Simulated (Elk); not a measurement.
## Does Cs2CoO2 carry moments in Elk?

Wanted: the moments of Cs2CoO2 and the energy gained by spin polarisation.

Calculated with Elk 11.2.3 (patched build); PBE; all-electron APW+lo, Dirac cores, scalar-relativistic bands.

## 1. Set-up

It takes space group I4/mmm (No. 139, tetragonal). The conventional cell has a = 4.407 Å, b = 4.407 Å, c = 13.592 Å, α = 90.00°, β = 90.00°, γ = 90.00°. Nearest to Cs lie 5 O at 3.06 to 3.14 Å. Nearest to Co lie 2 O at 1.69 Å. Nearest to O lie 1 Co at 1.69 Å and 5 Cs at 3.06 to 3.14 Å. invented: Cs2NiO2 (I4/mmm) with Co for Ni. Farther neighbours and most contacts between anions are not listed.

As a file:

```cif
data_structure
_symmetry_space_group_name_H-M 'P 1'
_symmetry_Int_Tables_number 1
_cell_length_a 7.4766
_cell_length_b 7.4766
_cell_length_c 7.4766
_cell_angle_alpha 145.716
_cell_angle_beta 145.716
_cell_angle_gamma 49.269
_cell_volume 132.01
loop_
_atom_site_label
_atom_site_type_symbol
_atom_site_fract_x
_atom_site_fract_y
_atom_site_fract_z
_atom_site_occupancy
Cs1 Cs 0.34921 0.34921 0.00000 1
Cs2 Cs 0.65079 0.65079 0.00000 1
Co3 Co 0.00000 0.00000 0.00000 1
O4 O 0.12435 0.12435 0.00000 1
O5 O 0.87565 0.87565 0.00000 1
```

The cell is a made-up one and need not be a known phase.

## 2. Start 1: ferro +

The parallel start comes first: it fits the smallest cell, keeps the most symmetry and shows whether parallel moments form.

The last three numbers of an atom's line are a seed field in its sphere. It points against the wanted moment and shrinks by the factor reducebf each loop.

The input, elk.in:

```
tasks
  0

xctype
  20

rgkmax
  7.0

nempty
  14

swidth
  0.0005

reducebf
  0.6

epsengy
  1e-05

maxscl
  100

lmaxi
  3

spincore
  .true.

spinpol
  .true.

sppath
  './'

avec
  -4.16432898960 4.16432898960 12.84287731968
  4.16432898960 -4.16432898960 12.84287731968
  4.16432898960 4.16432898960 -12.84287731968

atoms
  3
  'Cs.in'
  2
  0.3492092100 0.3492092100 0.0000000000   0.000000 0.000000 0.000000
  0.6507907900 0.6507907900 0.0000000000   0.000000 0.000000 0.000000
  'Co.in'
  1
  0.0000000000 0.0000000000 0.0000000000   0.000000 0.000000 -0.300000
  'O.in'
  2
  0.1243453400 0.1243453400 0.0000000000   0.000000 0.000000 0.000000
  0.8756546600 0.8756546600 0.0000000000   0.000000 0.000000 0.000000

ngridk
  6 6 6
```

Command:

```sh
> OMP_NUM_THREADS=4 elk
```

Numbers of over 12 decimals in the logs are rounded to 6 here.

Output:

```text
Warning(gndstate): core states of species 2 leak from the muffin-tin :   0.9597054186E-02

--- INFO.OUT ---
┌─────────────────────────┐
│ Elk code version 11.2.3 │
└─────────────────────────┘

All units are atomic (Hartree, Bohr, etc.)

┌─────────────────────────────────────────────────┐
│ Ground-state run starting from atomic densities │
└─────────────────────────────────────────────────┘

Lattice vectors :
  -4.164328990       4.164328990       12.84287732
   4.164328990      -4.164328990       12.84287732
   4.164328990       4.164328990      -12.84287732

Reciprocal lattice vectors :
 -0.2249700153E-16  0.7544054904      0.2446175086
  0.7544054904     -0.2249700153E-16  0.2446175086
  0.7544054904      0.7544054904     -0.6706627638E-19

Unit cell volume      :    890.8660113
Brillouin zone volume :   0.2784371727

Muffin-tin inner radius fraction :   0.1000000000E-01

Nuclei treated as point charges

Species : 1 (Cs)
 parameters loaded from : Cs.in
 name : caesium
 nuclear charge    :   -55.00000000
 electronic charge :    55.00000000
 atomic mass :    242271.8146
 muffin-tin radius :    2.800000000
 number of radial points in muffin-tin :   1393
 inner part over the whole radius :   0.9975634425E-02
 number on inner part of muffin-tin    :    996
 approximate nuclear radius :   0.9115647269E-04
 number of mesh points to nuclear radius :    503
 atomic positions (lattice), magnetic fields (Cartesian) :
  1 :   0.34920921  0.34920921  0.00000000    0.00000000  0.00000000  0.00000000
  2 :  -0.34920921 -0.34920921  0.00000000    0.00000000  0.00000000  0.00000000

Species : 2 (Co)
 parameters loaded from : Co.in
 name : cobalt
 nuclear charge    :   -27.00000000
 electronic charge :    27.00000000
 atomic mass :    107428.6517
 muffin-tin radius :    1.796516511
 number of radial points in muffin-tin :    993
 inner part over the whole radius :   0.9921694785E-02
 number on inner part of muffin-tin    :    695
 approximate nuclear radius :   0.7243775530E-04
 number of mesh points to nuclear radius :    339
 atomic positions (lattice), magnetic fields (Cartesian) :
  1 :   0.00000000  0.00000000  0.00000000    0.00000000  0.00000000 -0.30000000

Species : 3 (O)
 parameters loaded from : O.in
 name : oxygen
 nuclear charge    :   -8.000000000
 electronic charge :    8.000000000
 atomic mass :    29165.12205
 muffin-tin radius :    1.347387383
 number of radial points in muffin-tin :    593
 inner part over the whole radius :   0.9887015712E-02
 number on inner part of muffin-tin    :    404
 approximate nuclear radius :   0.5115538663E-04
 number of mesh points to nuclear radius :    176
 atomic positions (lattice), magnetic fields (Cartesian) :
  1 :   0.12434534  0.12434534  0.00000000    0.00000000  0.00000000  0.00000000
  2 :  -0.12434534 -0.12434534  0.00000000    0.00000000  0.00000000  0.00000000

Total number of atoms per unit cell :    5
Total muffin-tin volume :    228.6846650
 ratio of muffin-tin to unit cell volume :   0.2566992814

Spin treatment :
 spin-polarised
 spin-polarised core states
 global magnetic field (Cartesian) :    0.000000000       0.000000000       0.000000000
 collinear magnetisation in z-direction

Number of Bravais lattice symmetries :   16
Number of crystal symmetries         :   16
Crystal has inversion symmetry
Real symmetric eigensolver will be used

k-point grid :      6     6     6
k-point offset :    0.000000000       0.000000000       0.000000000
k-point set is reduced with full crystal symmetry group
Total number of k-points :       30

Muffin-tin radius times maximum |G+k| :    7.000000000
 using average radius
Maximum |G+k| for APW functions       :    3.468337108
Maximum (1/2)|G+k|²                   :    6.014681146
Maximum |G| for potential and density :    12.00000000
Constant for pseudocharge density :    8
 order of it for each species :   15  15  13
 order of it for pair densities of each species (exact exchange by exxq0 0: 15) :   15   7   4
Radial integration step length :    1

G-vector grid sizes :     54    54    54
Number of G-vectors :    26025

Maximum angular momentum used for
 APW functions            :    8
 outer part of muffin-tin :    6
 inner part of muffin-tin :    3

Total nuclear charge    :   -153.0000000
Total core charge       :    88.00000000
Total valence charge    :    65.00000000
Total excess charge     :    0.000000000
Total electronic charge :    153.0000000

Effective Wigner radius, rₛ :    1.116034062

Number of empty states         :     70
Total number of valence states :    206
Total number of core states    :     88

Third-order local-orbitals added for an l without core states : T
Total number of local-orbitals :     74

Exchange-correlation functional :     20     0     0
 Perdew-Burke-Ernzerhof, Phys. Rev. Lett. 77, 3865 (1996)
 gradient requirement :    1
 generalised gradient approximation (GGA)

Smearing type :    3
 Fermi-Dirac
Smearing width :   0.5000000000E-03
Effective electronic temperature (K) :    157.8875124

Mixing type :    3
 Broyden mixing, J. Phys. A: Math. Gen. 17, L317 (1984)

Kohn-Sham potential initialised from atomic data

┌──────────────────────────────┐
│ Self-consistent loop started │
└──────────────────────────────┘

┌─────────────────┐
│ Loop number : 1 │
└─────────────────┘

Energies :
 Fermi                       :     0.13189198617707E-01
 sum of occupied eigenvalues :     -10459.524592569
 electron kinetic            :      18153.440159234
 core electron kinetic       :      17510.754716641
 Coulomb                     :     -34817.222658710
 Coulomb potential           :     -28001.820521519
 nuclear-nuclear             :     -1508.5602542346
 electron-nuclear            :     -38635.815778532
 Hartree                     :      5327.1533740573
 Madelung                    :     -20816.312397950
 xc potential                :     -610.98792098713
 xc effective B-field        :    -0.169048
 external B-field            :      0.000000
 exchange                    :     -454.86668308684
 correlation                 :     -7.736958
 electron entropic           :    -0.30447958521240E-03
 total energy                :     -17126.386445324
 (external B-field energy excluded from total)

Density of states at Fermi energy :    378.5836613
 (states/Hartree/unit cell)

Estimated indirect band gap :   0.2631547418E-03
 from k-point 16 to k-point 12
Estimated direct band gap   :   0.9608116844E-03
 at k-point 22

Charges :
 core                        :    88.00000000
 valence                     :    65.00000000
 interstitial                :    9.472626087
 muffin-tins (core leakage)
  species : 1 (Cs)
[...]
species : 2 (Co)
   atom 1                    :    2.583902831
  species : 3 (O)
   atom 1                    :   0.1025537114
   atom 2                    :   0.1025537114
 total in muffin-tins        :    2.784358065
 total moment                :    3.000455863

┌─────────────────┐
│ Loop number : 2 │
└─────────────────┘

Energies :
 Fermi                       :     0.12873861376087E-01
 sum of occupied eigenvalues :     -10459.434337148
 electron kinetic            :      18152.493623294
 core electron kinetic       :      17510.065698750
 Coulomb                     :     -34817.397889253
 Coulomb potential           :     -28001.533674113
 nuclear-nuclear             :     -1508.5602542346
 electron-nuclear            :     -38636.450399937
 Hartree                     :      5327.6127649180
 Madelung                    :     -20816.631052197
 xc potential                :     -610.24342340993
 xc effective B-field        :    -0.168884
 external B-field            :      0.000000
 exchange                    :     -454.87194506354
 correlation                 :     -7.737465
 electron entropic           :    -0.27655675634380E-03
 total energy                :     -17127.513952603
 (external B-field energy excluded from total)

Density of states at Fermi energy :    333.6298416
 (states/Hartree/unit cell)

Estimated indirect band gap :   0.3119802408E-03
 from k-point 14 to k-point 4
Estimated direct band gap   :   0.1208951390E-02
 at k-point 22

Charges :
 core                        :    88.00000000
 valence                     :    65.00000000
 interstitial                :    9.476964594
 muffin-tins (core leakage)
  species : 1 (Cs)
   atom 1                    :    52.86613759     (  0.1224117535E-04)
   atom 2                    :    52.86613759     (  0.1224117535E-04)
  species : 2 (Co)
   atom 1                    :    24.28073659     (  0.9939749421E-02)
  species : 3 (O)
   atom 1                    :    6.755011817     (  0.2072526161E-05)
   atom 2                    :    6.755011817     (  0.2072526161E-05)
 total in muffin-tins        :    143.5230354
 total calculated charge     :    152.9898220
 total charge                :    153.0000000
 error                       :   0.1017804788E-01

Moments :
 interstitial                :   0.2261186356
 muffin-tins
  species : 1 (Cs)
   atom 1                    :  -0.1758026645E-02
   atom 2                    :  -0.1758026645E-02
  species : 2 (Co)
   atom 1                    :    2.565849171
  species : 3 (O)
   atom 1                    :   0.1059090088
   atom 2                    :   0.1059090088
 total in muffin-tins        :    2.774151135
 total moment                :    3.000269771

RMS change in Kohn-Sham potential (target) :    2.438032674     (  0.1000000000E-05)
Absolute change in total energy (target)   :    1.127507279     (  0.1000000000E-04)

[... loops 3 to 22 left out ...]

┌──────────────────┐
│ Loop number : 23 │
└──────────────────┘

Energies :
 Fermi                       :     0.150691
 sum of occupied eigenvalues :     -10442.474432328
 electron kinetic            :      18155.534019290
 core electron kinetic       :      17509.986671676
 Coulomb                     :     -34817.753737877
 Coulomb potential           :     -27995.173930316
 nuclear-nuclear             :     -1508.5602542346
 electron-nuclear            :     -38642.992952737
 Hartree                     :      5333.7994690943
 Madelung                    :     -20820.166772719
 xc potential                :     -602.68650764418
 xc effective B-field        :    -0.148014
 external B-field            :      0.000000
 exchange                    :     -454.47775150490
 correlation                 :     -7.745363
 electron entropic           :    -0.22980423861853E-04
 total energy                :     -17124.442855896
 (external B-field energy excluded from total)

Density of states at Fermi energy :    21.21749541
 (states/Hartree/unit cell)

Estimated indirect band gap :   0.2165330207E-02
 from k-point 1 to k-point 28
Estimated direct band gap   :   0.7344523665E-02
 at k-point 9

Charges :
 core                        :    88.00000000
 valence                     :    65.00000000
 interstitial                :    9.954749025
 muffin-tins (core leakage)
  species : 1 (Cs)
   atom 1                    :    53.04824659     (  0.1206077189E-04)
   atom 2                    :    53.04824659     (  0.1206077189E-04)
  species : 2 (Co)
   atom 1                    :    24.56561700     (  0.9597052969E-02)
  species : 3 (O)
   atom 1                    :    6.191570394     (  0.2089841887E-05)
   atom 2                    :    6.191570394     (  0.2089841887E-05)
 total in muffin-tins        :    143.0452510
 total calculated charge     :    152.9902022
 total charge                :    153.0000000
 error                       :   0.9797757056E-02

Moments :
 interstitial                :   0.3225547978
 muffin-tins
  species : 1 (Cs)
   atom 1                    :   0.1584158514E-02
   atom 2                    :   0.1584158514E-02
  species : 2 (Co)
   atom 1                    :    2.211948214
  species : 3 (O)
   atom 1                    :   0.2310844579
   atom 2                    :   0.2310844579
 total in muffin-tins        :    2.677285447
 total moment                :    2.999840244

RMS change in Kohn-Sham potential (target) :   0.3788749403E-06 (  0.1000000000E-05)
Absolute change in total energy (target)   :   0.1009317202E-05 (  0.1000000000E-04)

Convergence targets achieved

┌──────────────────┐
│ Loop number : 24 │
└──────────────────┘

Energies :
 Fermi                       :     0.150691
 sum of occupied eigenvalues :     -10442.474430161
 electron kinetic            :      18155.534009944
 core electron kinetic       :      17509.986673100
 Coulomb                     :     -34817.753726642
 Coulomb potential           :     -27995.173944908
 nuclear-nuclear             :     -1508.5602542346
 electron-nuclear            :     -38642.992915854
 Hartree                     :      5333.7994434470
 Madelung                    :     -20820.166754188
 xc potential                :     -602.68648153262
 xc effective B-field        :    -0.148014
 external B-field            :      0.000000
 exchange                    :     -454.47775059224
 correlation                 :     -7.745363
 electron entropic           :    -0.22981715503412E-04
 total energy                :     -17124.442853072
 (external B-field energy excluded from total)

Density of states at Fermi energy :    21.21877462
 (states/Hartree/unit cell)

Estimated indirect band gap :   0.2165332243E-02
 from k-point 1 to k-point 28
Estimated direct band gap   :   0.7344431142E-02
 at k-point 9

Charges :
 core                        :    88.00000000
 valence                     :    65.00000000
 interstitial                :    9.954749370
 muffin-tins (core leakage)
  species : 1 (Cs)
   atom 1                    :    53.04824658     (  0.1206077286E-04)
   atom 2                    :    53.04824658     (  0.1206077286E-04)
  species : 2 (Co)
   atom 1                    :    24.56561555     (  0.9597054186E-02)
  species : 3 (O)
   atom 1                    :    6.191570960     (  0.2089841317E-05)
   atom 2                    :    6.191570960     (  0.2089841317E-05)
 total in muffin-tins        :    143.0452506
 total calculated charge     :    152.9902022
 total charge                :    153.0000000
 error                       :   0.9797758294E-02

Moments :
 interstitial                :   0.3225559781
 muffin-tins
  species : 1 (Cs)
   atom 1                    :   0.1584216158E-02
   atom 2                    :   0.1584216158E-02
  species : 2 (Co)
   atom 1                    :    2.211949201
  species : 3 (O)
   atom 1                    :   0.2310832937
   atom 2                    :   0.2310832937
 total in muffin-tins        :    2.677284220
 total moment                :    2.999840198

┌──────────────────────────────┐
│ Self-consistent loop stopped │
└──────────────────────────────┘

Warning : core states of species 2 leak from the muffin-tin :   0.9597054186E-02

Wrote STATE.OUT
```

It took 6 min on 4 threads of Arm Neoverse V1, shared host; peak memory 0.64 GiB; 22 min of CPU time.

Spin moment in the muffin-tin sphere by atom:

| atom | spin moment in the muffin-tin sphere (μB) |
| --- | --- |
| Cs1 | 0.00 |
| Cs2 | 0.00 |
| Co3 | 2.21 |
| O4 | 0.23 |
| O5 | 0.23 |

Numbers from this step:

```
density of states at the Fermi level : 0.7798 states/eV/cell
moment between the spheres           : 0.3226 μB
magnetization                        : 3.000 μB
final state                          : ferromagnetic
```

After 24 cycles the largest moment stands at 2.21 μB.

(Continued in part 2 of 2.)

[Logs and program files are shortened in this print: banners, set-up blocks, solver, clock and traceback lines can be left out without a mark of their own.]

[Logs are printed without paths, hosts, clocks, repeated set-up lines and the standing remarks that a program may print on its own settings, such as how far it seeks lower states.]

[Hosts, paths, dates, database ids (printed as entryN), source tags and the programs' standing remarks are cut or masked in the printed files.]

[Where a cell is said to come from a database of computed structures, the database is the Materials Project.]
